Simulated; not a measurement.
# Co(0001) / 2 layers graphene / Co(0001) under bias, part 2 of 3

How does Co(0001) / 2 layers graphene / Co(0001) conduct as the bias rises, and where does the voltage fall?

unnamed code; plane-wave DFT, PBE+D3(BJ), PAW files, collinear spin; relaxation of a short slab with its lowest layers held; PAW set soft_1 (the session's first sound run).

So far. Step 2 (Relaxing the junction's middle): The largest force component on a free atom ends at 0.024 eV/Å, under the tolerance of 0.03, after 7 steps.

## Step 3: The bias sweep

Bulk layers are now laid under and over the relaxed middle, so that the leads repeat exactly. The density is solved on a 9×9 mesh with one point along the slab's normal, since vacuum closes the cell; the transmission takes a finer 24×24 mesh, because tunnelling weighs small parts of the zone. The current is taken at 300 K, and the energy step of 0.036 eV resolves that Fermi function; the density is filled with the wider smearing of 0.1 eV, which the coarser mesh needs. The outer part of each lead acts as a reservoir.

This step: plane-wave DFT, PBE, PAW files, collinear spin; density and current solved under bias between two reservoirs (Landauer), middle relaxed in a short slab, bulk layers laid on; PAW set soft_1.

System of this step: Co(0001) / 2 layers graphene / Co(0001). The cell holds 29 atoms: 25 Co and 4 C. Cell: a = 2.505 Å, b = 2.505 Å, c = 68.184 Å, α = 90.0°, β = 90.0°, γ = 120.0°. It derives from C and Co. Regions: left lead, 13 atoms (13 Co); barrier, 4 atoms (4 C); right lead, 12 atoms (12 Co). Vacuum lies along c.

File input.yaml:

```yaml
crystal:
  lattice:
    - [2.5054, 0.0, 0.0]
    - [-1.2527, 2.1697400466, 0.0]
    - [0.0, 0.0, 68.1839693499]
  atoms:
    - { symbol: Co, position: [0.0, 0.0, 0.1026634276], spin: 2.0 }
    - { symbol: Co, position: [0.3333333333, 0.6666666667, 0.1326506815], spin: 2.0 }
    - { symbol: Co, position: [0.0, 0.0, 0.1626379354], spin: 2.0 }
    - { symbol: Co, position: [0.3333333333, 0.6666666667, 0.1926251893], spin: 2.0 }
    - { symbol: Co, position: [0.0, 0.0, 0.2226124431], spin: 2.0 }
    - { symbol: Co, position: [0.3333333333, 0.6666666667, 0.252599697], spin: 2.0 }
    - { symbol: Co, position: [0.0, 0.0, 0.2825869509], spin: 2.0 }
    - { symbol: Co, position: [0.3333333333, 0.6666666667, 0.3125742048], spin: 2.0 }
    - { symbol: Co, position: [0.0, 0.0, 0.3425614587], spin: 2.0 }
    - { symbol: Co, position: [0.3333333333, 0.6666666667, 0.3725487126], spin: 2.0 }
    - { symbol: Co, position: [0.0, 0.0, 0.4025359665], spin: 2.0 }
    - { symbol: Co, position: [0.3333333333, 0.6666666667, 0.4318924104], spin: 2.0 }
    - { symbol: Co, position: [0.0, 0.0, 0.4601616787], spin: 2.0 }
    - { symbol: C, position: [0.0, 0.0, 0.4909166502] }
    - { symbol: C, position: [0.3333333333, 0.6666666667, 0.4906040346] }
    - { symbol: C, position: [0.0, 0.0, 0.5384282483] }
    - { symbol: C, position: [0.6666666667, 0.3333333333, 0.5387102871] }
    - { symbol: Co, position: [0.0, 0.0, 0.5691764097], spin: 2.0 }
    - { symbol: Co, position: [0.3333333333, 0.6666666667, 0.5974640335], spin: 2.0 }
    - { symbol: Co, position: [0.0, 0.0, 0.6274512874], spin: 2.0 }
    - { symbol: Co, position: [0.3333333333, 0.6666666667, 0.6574385413], spin: 2.0 }
    - { symbol: Co, position: [0.0, 0.0, 0.6874257952], spin: 2.0 }
    - { symbol: Co, position: [0.3333333333, 0.6666666667, 0.7174130491], spin: 2.0 }
    - { symbol: Co, position: [0.0, 0.0, 0.747400303], spin: 2.0 }
    - { symbol: Co, position: [0.3333333333, 0.6666666667, 0.7773875569], spin: 2.0 }
    - { symbol: Co, position: [0.0, 0.0, 0.8073748107], spin: 2.0 }
    - { symbol: Co, position: [0.3333333333, 0.6666666667, 0.8373620646], spin: 2.0 }
    - { symbol: Co, position: [0.0, 0.0, 0.8673493185], spin: 2.0 }
    - { symbol: Co, position: [0.3333333333, 0.6666666667, 0.8973365724], spin: 2.0 }
magnetization:
  spin_polarized: true
kpoints:
  mp_grid: { grid: [9, 9, 1] }
hamiltonian:
  xc: pbe
  pseudopotentials: { kind: paw, paw: { folder: soft_1 } }
scf:
  occupations: { method: fermi_dirac, width: 0.1 }
  max_iter: 80
output:
  current_voltage:
    leads: [[4, 6], [23, 25]]
    bias: [0.25, 0.5, 1.0]
    kmesh: [24, 24]
    de: 0.036
    electrode_ends: [12, 17]
  write_potential: true
  write_density: true
  volumetric_format: npy
  elf: true
```

Launch:

```bash
$ dft run input.yaml --threads 4 --pin off --max-ram 15360MiB --backend cpu --events-out ev --progress --plain --runs-dir out
```

Numbers of over 12 decimals in the logs are rounded to 6 here.

What it wrote:

```text
[...]
Crystal: 29 atoms, lattice volume = 370.653 Å³
Basis set: ecut = 420 eV, 7193 PW (Γ)
Bands: 295, of which v1, the nominal top of the filled ones, is band 221 counted from 1 (220 counted from 0)
Symmetry: 6 space group operations
[...]
k-points: 12 of 81 (time reversal used)
[...]
Starting moments: Σ|m| = 50 μB on 25 of 29 sites
[...]
SCF iter   1: F=—  HF=-129147.144387 eV  |F-HF|=—  |Δ(HF+E_count)|=         —  Δρ=5.33e-2 (↑3.81e-2 ↓5.33e-2)  dr2=4.76e1  dr2_m=1.02e0  M=43.826 μB ∫|m|=45.713 μB  β_m=0.30  ethr=3.10e-3  ⟨swp⟩=6.4  Hψ=27821  notcnv=0  defer=403
[...]
SCF iter  16: F=-129155.020592 eV  HF=-129155.020592 eV  |F-HF|=4.78e-8  |Δ(HF+E_count)|=   1.39e-8  Δρ=1.79e-6 (↑1.05e-6 ↓1.79e-6)  dr2=4.99e-8  dr2_m=2.16e-9  M=39.440 μB ∫|m|=43.927 μB  ethr=9.33e-12  ⟨swp⟩=11.5  Hψ=40422  notcnv=0
SCF 1 converged in 16 iterations: F = -129155.020592 eV  dr2 = 4.99e-8
[...]
bias +0 V, iteration  1: dr2 1.51e-1 eV, mean Fermi level 13.6420 eV
bias +0 V, iteration  2: dr2 6.46e-2 eV, mean Fermi level 13.6435 eV
bias +0 V, iteration  3: dr2 8.41e-3 eV, mean Fermi level 13.6418 eV
bias +0 V, iteration  4: dr2 1.97e-3 eV, mean Fermi level 13.6458 eV
bias +0 V, iteration  5: dr2 9.37e-4 eV, mean Fermi level 13.6434 eV
bias +0 V, iteration  6: dr2 2.59e-4 eV, mean Fermi level 13.6419 eV
bias +0 V, iteration  7: dr2 9.27e-5 eV, mean Fermi level 13.6426 eV
bias +0 V, iteration  8: dr2 4.08e-5 eV, mean Fermi level 13.6438 eV
bias +0 V, iteration  9: dr2 1.13e-5 eV, mean Fermi level 13.6441 eV
bias +0 V, iteration 10: dr2 3.03e-6 eV, mean Fermi level 13.6440 eV
bias +0 V, iteration 11: dr2 2.00e-6 eV, mean Fermi level 13.6441 eV
bias +0 V, iteration 12: dr2 8.09e-7 eV, mean Fermi level 13.6441 eV
bias +0 V, iteration 13: dr2 1.09e-7 eV, mean Fermi level 13.6441 eV
bias +0 V, iteration 14: dr2 4.13e-8 eV, mean Fermi level 13.6441 eV
bias +0.25 V, iteration  1: dr2 3.23e2 eV, mean Fermi level 13.6385 eV
bias +0.25 V, iteration  2: dr2 1.07e2 eV, mean Fermi level 13.6430 eV
bias +0.25 V, iteration  3: dr2 1.70e-1 eV, mean Fermi level 13.6393 eV
bias +0.25 V, iteration  4: dr2 3.05e-1 eV, mean Fermi level 13.6401 eV
bias +0.25 V, iteration  5: dr2 1.10e-1 eV, mean Fermi level 13.6436 eV
bias +0.25 V, iteration  6: dr2 4.35e-2 eV, mean Fermi level 13.6408 eV
bias +0.25 V, iteration  7: dr2 1.05e-2 eV, mean Fermi level 13.6418 eV
bias +0.25 V, iteration  8: dr2 9.79e-3 eV, mean Fermi level 13.6399 eV
bias +0.25 V, iteration  9: dr2 2.88e-3 eV, mean Fermi level 13.6417 eV
bias +0.25 V, iteration 10: dr2 4.48e-3 eV, mean Fermi level 13.6406 eV
bias +0.25 V, iteration 11: dr2 3.38e-4 eV, mean Fermi level 13.6407 eV
bias +0.25 V, iteration 12: dr2 2.98e-5 eV, mean Fermi level 13.6407 eV
bias +0.25 V, iteration 13: dr2 3.29e-5 eV, mean Fermi level 13.6407 eV
bias +0.25 V, iteration 14: dr2 2.74e-5 eV, mean Fermi level 13.6407 eV
bias +0.25 V, iteration 15: dr2 1.99e-6 eV, mean Fermi level 13.6408 eV
bias +0.25 V, iteration 16: dr2 9.95e-7 eV, mean Fermi level 13.6407 eV
bias +0.25 V, iteration 17: dr2 1.26e-7 eV, mean Fermi level 13.6407 eV
bias +0.25 V, iteration 18: dr2 5.73e-8 eV, mean Fermi level 13.6407 eV
bias +0.5 V, iteration  1: dr2 2.48e-3 eV, mean Fermi level 13.6373 eV
bias +0.5 V, iteration  2: dr2 3.63e-4 eV, mean Fermi level 13.6371 eV
bias +0.5 V, iteration  3: dr2 2.69e-4 eV, mean Fermi level 13.6372 eV
bias +0.5 V, iteration  4: dr2 2.02e-4 eV, mean Fermi level 13.6367 eV
bias +0.5 V, iteration  5: dr2 7.69e-5 eV, mean Fermi level 13.6373 eV
bias +0.5 V, iteration  6: dr2 8.49e-6 eV, mean Fermi level 13.6371 eV
bias +0.5 V, iteration  7: dr2 5.13e-6 eV, mean Fermi level 13.6371 eV
bias +0.5 V, iteration  8: dr2 2.45e-6 eV, mean Fermi level 13.6371 eV
[...]
bias +1 V, iteration  3: dr2 4.42e-4 eV, mean Fermi level 13.6294 eV
bias +1 V, iteration  4: dr2 1.20e-3 eV, mean Fermi level 13.6284 eV
bias +1 V, iteration  5: dr2 5.84e-4 eV, mean Fermi level 13.6298 eV
bias +1 V, iteration  6: dr2 1.74e-4 eV, mean Fermi level 13.6291 eV
bias +1 V, iteration  7: dr2 5.59e-5 eV, mean Fermi level 13.6290 eV
bias +1 V, iteration  8: dr2 2.36e-5 eV, mean Fermi level 13.6290 eV
bias +1 V, iteration  9: dr2 1.02e-5 eV, mean Fermi level 13.6290 eV
bias +1 V, iteration 10: dr2 6.05e-6 eV, mean Fermi level 13.6290 eV
bias +1 V, iteration 11: dr2 2.44e-6 eV, mean Fermi level 13.6290 eV
bias +1 V, iteration 12: dr2 7.10e-7 eV, mean Fermi level 13.6290 eV
bias +1 V, iteration 13: dr2 2.89e-7 eV, mean Fermi level 13.6290 eV
bias +1 V, iteration 14: dr2 5.06e-8 eV, mean Fermi level 13.6290 eV
transmission: 492 of 4880 steps passed
transmission: 980 of 4880 steps passed
[...]
transmission: 4880 of 4880 steps passed
[...]
SCF converged after 16 iterations
Magnetization: 39.4398 μB (240.2199 up, 200.7801 down)
Absolute magnetization: 43.9759 μB (∫|ρ↑−ρ↓|, with the PAW one-centre terms)
[...]
Per-site moments (μB) at R_I (Å): [(1.770600, 1.033141), (1.689088, 1.033141), (1.650284, 1.033141), (1.658937, 1.033141), (1.654846, 1.033141), (1.652464, 1.033141), (1.656503, 1.033141), (1.659920, 1.033141), (1.653938, 1.033141), (1.661160, 1.033141), (1.642507, 1.018708), (1.621279, 0.994086), (1.520695, 0.865011), (-0.030858, 0.596743), (0.031439, 0.596743), (-0.027722, 0.596731), (0.027075, 0.596731), (1.530418, 0.864819), (1.626019, 0.994499), (1.649044, 1.033141), (1.656138, 1.033141), (1.653793, 1.033141), (1.654414, 1.033141), (1.652558, 1.033141), (1.649506, 1.033141), (1.655478, 1.033141), (1.647835, 1.033141), (1.685611, 1.033141), (1.767932, 1.033141)]
Free energy (F): -129155.020592 eV
[...]
Internal energy: -129154.203487 eV  (E = F + TS)
E sigma→0 (E₀):  -129154.612039 eV
Entropy (-TS):   -0.817105 eV (-28.176 meV/atom)
Fermi energy:    13.639358 eV
[...]
--- Band table (eV; the first three rows and the last of 24) ---
  k-point 0 ↑: bands = [... 217 lower, 12.1028, 12.1944, 12.1944, 12.2440, 12.2538, 12.2538, 12.3383, 12.3383, ... 70 higher]
  k-point 1 ↑: bands = [... 217 lower, 11.9090, 11.9827, 12.0037, 12.0195, 12.0612, 12.1108, 12.1564, 12.1603, ... 70 higher]
  k-point 2 ↑: bands = [... 217 lower, 12.0272, 12.0444, 12.0640, 12.0853, 12.1276, 12.1891, 12.2086, 12.2441, ... 70 higher]
  k-point 11 ↓: bands = [... 217 lower, 14.5445, 14.5640, 14.5694, 14.5946, 14.5967, 14.5970, 14.6081, 14.6205, ... 70 higher]
--- Current–voltage curve ---
  leads      : [4, 6] from 7.00 to 27.45 and [23, 25] from 40.74 to 61.18 Å, reservoirs outside 20.01 and 48.17
  electrodes : end at 31.38 and 38.81 Å
  density    : 315 bands, filled at a thermal energy of 1.000e-1 eV; current at 300 K
  bias (V)   current (A)   every other point   every other energy   edges, levels   drop (V)   electrons moved   misfit (meV)   iterations
        +0      0.0000e0            0.0000e0             0.0000e0        0.0000e0     +0.000            0.00e0           21.6   14
     +0.25     2.1189e-7           2.2566e-7            2.1140e-7       7.0262e-9     +0.248           3.47e-3           21.5   18
      +0.5     3.9961e-7           4.2139e-7            3.9899e-7       1.9473e-9     +0.497           7.23e-3           21.4   10
        +1     7.9196e-7           7.8833e-7            8.0184e-7       8.6326e-8     +0.993           1.42e-2           21.7   14
  At 0 V the conductance is 9.1899e-7 S, 1.6905e13 S/m².
```

Run time: 41 min. Hardware: 4 threads of Arm Neoverse V1, shared host; peak memory 4.8 GiB; 2.6 h of CPU time.

In the SCF lines HF is the Harris–Foulkes energy and dr2 the Hartree energy of the density residual, in eV; the loop may stop once dr2 is under the threshold and the program's other checks hold. Hψ counts applications of the Hamiltonian.

This step gave:

```
free energy                               : -129155.0206 eV
energy at zero smearing                   : -129154.6120 eV
Fermi energy                              : 13.64 eV
magnetization                             : 39.44 μB
absolute magnetization                    : 43.98 μB
conductance at 0 V                        : 1.69e13 S/m²
conductance at 0 V per cell               : 0.01186 G₀
current at 0.25 V                         : 2.12e-7 A
voltage drop at 0.25 V                    : 0.2480 V
current at 0.5 V                          : 4.00e-7 A
voltage drop at 0.5 V                     : 0.4965 V
current at 1 V                            : 7.92e-7 A
voltage drop at 1 V                       : 0.9930 V
cell area                                 : 5.436 Å²
I/V at the lowest positive bias, per cell : 0.01094 G₀
```

Cell area 5.436 Å². The current through one cell by bias:

```
bias (V)  I (μA)  current ampere up (μA)  current_ampere down (μA)
   0.000       0                       0                         0
   0.250   0.212                   0.146                    0.0657
   0.500   0.400                   0.278                     0.122
   1.000   0.792                   0.580                     0.212
```

Curves for up to five of the biases; the window between the two Fermi levels is ±V/2. Table of transmission per spin, zone mean, spin up by energy, zero at the mean Fermi level; read off at these points:

```
energy (eV)     0 V  0.25 V   0.5 V      1 V
     -0.792       -       -       -  0.01000
     -0.720       -       -       -   0.0120
     -0.648       -       -       -   0.0126
     -0.540       -       -  0.0198   0.0129
     -0.468       -       -  0.0126   0.0138
     -0.396       -  0.0138  0.0271   0.0148
     -0.324       -  0.0132  0.0139   0.0158
     -0.252  0.0152  0.0148  0.0134   0.0149
     -0.180  0.0167  0.0148  0.0132   0.0165
     -0.144  0.0161  0.0149  0.0146   0.0207
     -0.072  0.0157  0.0164  0.0147   0.0262
      0.000  0.0153  0.0154  0.0143   0.0124
      0.072  0.0151  0.0146  0.0155   0.0123
      0.144  0.0149  0.0148  0.0148   0.0143
      0.252  0.0154  0.0146  0.0144   0.0134
      0.324       -  0.0140  0.0143   0.0149
      0.396       -  0.0157  0.0140   0.0139
      0.468       -       -  0.0140   0.0137
      0.540       -       -  0.0154   0.0135
      0.648       -       -       -   0.0135
      0.720       -       -       -   0.0133
      0.792       -       -       -   0.0153
```

Curves for up to five of the biases; the window between the two Fermi levels is ±V/2. Transmission per spin, zone mean, spin down against energy, zero at the mean Fermi level; read off at these points:

```
energy (eV)      0 V   0.25 V    0.5 V      1 V
     -0.792        -        -        -  0.00213
     -0.684        -        -        -  0.00202
     -0.576        -        -        -  0.00202
     -0.468        -        -  0.00546  0.00300
     -0.324        -  0.00866  0.00741  0.00562
     -0.252   0.0127  0.00745  0.00802  0.00440
     -0.216   0.0118  0.00677  0.00544  0.00639
     -0.108  0.00838  0.00692  0.00600  0.00612
     -0.072   0.0107  0.00736  0.00514  0.00679
      0.000  0.00674  0.00836  0.00619  0.00370
      0.108  0.00940  0.00522  0.00569  0.00299
      0.144   0.0115  0.00552  0.00594  0.00224
      0.216  0.00846  0.00653  0.00626  0.00278
      0.324        -  0.00783  0.00761  0.00577
      0.468        -        -  0.00777  0.00860
      0.576        -        -        -   0.0130
      0.684        -        -        -   0.0253
      0.792        -        -        -   0.0199
```

Open channels of the leads at 0 V, zone mean against energy, zero at the Fermi level:

```
energy (eV)  channels left up  channels_left down  channels right up  channels_right down
     -0.288             0.533                1.23              0.533                 1.23
     -0.252             0.531                1.26              0.531                 1.26
     -0.216             0.531                1.29              0.531                 1.29
     -0.180             0.594                1.24              0.573                 1.26
     -0.144             0.562                1.27              0.562                 1.29
     -0.108             0.583                1.28              0.583                 1.28
     -0.072             0.583                1.24              0.583                 1.23
     -0.036             0.583                1.32              0.583                 1.30
      0.000             0.583                1.28              0.583                 1.28
      0.036             0.583                1.32              0.583                 1.32
      0.072             0.573                1.28              0.573                 1.28
      0.108             0.573                1.31              0.573                 1.31
      0.144             0.562                1.31              0.562                 1.31
      0.180             0.542                1.26              0.542                 1.26
      0.216             0.562                1.22              0.562                 1.22
      0.252             0.604                1.24              0.604                 1.24
      0.288             0.604                1.20              0.604                 1.20
```

Table of Hartree potential energy less that at 0 V, planar mean by z:

```
z (Å)  0.25 V (eV)  0.5 V (eV)  1 V (eV)
    0      -0.0029     -0.0057   -0.0171
    2       0.0443      0.0888     0.174
    4       0.0910       0.182     0.363
    6        0.122       0.244     0.488
    8        0.122       0.243     0.485
   10        0.122       0.243     0.485
   12        0.122       0.243     0.485
   14        0.121       0.243     0.484
   16        0.121       0.242     0.483
   18        0.121       0.241     0.482
   20        0.121       0.242     0.482
   22        0.121       0.241     0.482
   24        0.121       0.241     0.482
   26        0.121       0.241     0.481
   28        0.120       0.240     0.480
   30        0.118       0.236     0.472
   32        0.114       0.230     0.461
   34       0.0804       0.169     0.350
   36      -0.0903      -0.186    -0.347
   38       -0.120      -0.242    -0.475
   40       -0.126      -0.253    -0.504
   42       -0.127      -0.254    -0.509
   44       -0.127      -0.255    -0.510
   46       -0.127      -0.255    -0.511
   48       -0.127      -0.254    -0.509
   50       -0.127      -0.254    -0.509
   52       -0.127      -0.255    -0.511
   54       -0.128      -0.256    -0.513
   56       -0.129      -0.257    -0.515
   58       -0.129      -0.257    -0.514
   60       -0.129      -0.257    -0.513
   62       -0.129      -0.259    -0.520
   64       -0.101      -0.201    -0.413
   66      -0.0542      -0.109    -0.226
   68     -0.00719     -0.0145   -0.0347
```

Spin density in the ca plane at fractional y = 1.000, with atoms of Co and C within 0.2 Å of it.

Values in e/Å³, 5 rows by 16 columns, each cell a mean:
```
0.0 0.0 0.4 1.2 0.0 0.0 0.5 0.9 0.0 0.0 0.0 0.0 0.0 0.0 1.4 0.0
0.0 0.0 0.0 0.1 0.0 0.0 0.0 0.1 0.0 0.0 0.0 0.0 0.0 0.0 0.1 0.0
0.0 0.1 0.0 0.0 0.0 0.1 0.0 0.0 0.0 0.0 0.0 0.0 0.0 0.0 0.0 0.0
0.0 0.0 0.1 0.3 0.0 0.0 0.1 0.2 0.0 0.0 0.0 0.0 0.0 0.0 0.3 0.0
0.0 0.0 0.7 2.1 0.0 0.0 0.9 1.7 0.0 0.0 0.0 0.0 0.0 0.1 2.5 0.1
```
Columns run along c (16.0 Å, from fractional 0.36 to 0.59 of the cell), rows up along a (2.5 Å). Atoms in or near the plane, at fractional coordinates: Co at (0.40, 0.00), Co at (0.46, 0.00), C at (0.49, 0.00), C at (0.54, 0.00), Co at (0.57, 0.00).

Valence density in the ca plane at fractional y = 1.000, with atoms of Co and C within 0.2 Å of it. It is the smooth field of the valence electrons, not physical close to the nuclei.

Ten steps, logarithmic in the rise over the least value, from '0' (0 e/Å³) to '9' (41 e/Å³), each cell a mean:
```
11148852123321000123321268731111113787311111
11125531123320000123321145421111111454211111
21112210112210000012210112111122111121111221
21111100012210000012210011111132110111011232
21111110012210000012210011111122111111111221
11123421122210000022211134311111111343111111
11147752123321000123321268631111112686211111
11159962123321000123321379841111113898311110
```
Columns run along c (16.0 Å, from fractional 0.44 to 0.67 of the cell), rows up along a (2.5 Å). Atoms in or near the plane, at fractional coordinates: Co at (0.46, 0.00), C at (0.49, 0.00), C at (0.54, 0.00), Co at (0.57, 0.00), Co at (0.63, 0.00).

ELF in the ca plane at fractional y = 1.000, with atoms of Co and C within 0.2 Å of it. It is the smooth field of the valence electrons, not physical close to the nuclei.

Ten even steps from '0' (0.02) to '9' (0.80), each cell a mean:
```
33236742573487203773484257622333422575223333
23223421488986102799873134323222232343232222
22322211369974101589862122222222222222232222
21233222256753001367642222332222123323321222
22222221367863001478752122232222123222322222
22323321479985102699973123223222232232232222
33235632575686202786684246522322322465223323
44237942671177203761174259722444422696324444
```
Columns run along c (16.0 Å, from fractional 0.44 to 0.67 of the cell), rows up along a (2.5 Å). Atoms in or near the plane, at fractional coordinates: Co at (0.46, 0.00), C at (0.49, 0.00), C at (0.54, 0.00), Co at (0.57, 0.00), Co at (0.63, 0.00).

The biased cycles converged, and the potential of a lead differs from one period to the next by at most 22 meV, within some hundredths of an eV as wanted.

By hand: at 1 V the transmission averages 0.0103 per spin between −V/2 and V/2, so I ≈ G0 T V = 7.748×10⁻⁵ S × 0.0103 × 1 V = 8.0e-7 A, against 7.9e-7 A from the program's sum.

## Step 4: Differences of the sweep

This step: plane-wave DFT, PBE, PAW files, collinear spin; density and current solved under bias between two reservoirs (Landauer), differences of the sweep; PAW set soft_1.

Table of dI/dV by differences by bias:

```
bias (V)  dI/dV by differences (G0 a cell)
   0.125                            0.0109
   0.375                           0.00969
   0.750                            0.0101
```

(Continued in part 3 of 3.)

[Logs are printed without paths, hosts, clocks, repeated set-up lines and the standing remarks that a program may print on its own settings, such as how far it seeks lower states.]

[Hosts, paths, dates, database ids (printed as entryN), source tags and the programs' standing remarks are cut or masked in the printed files.]
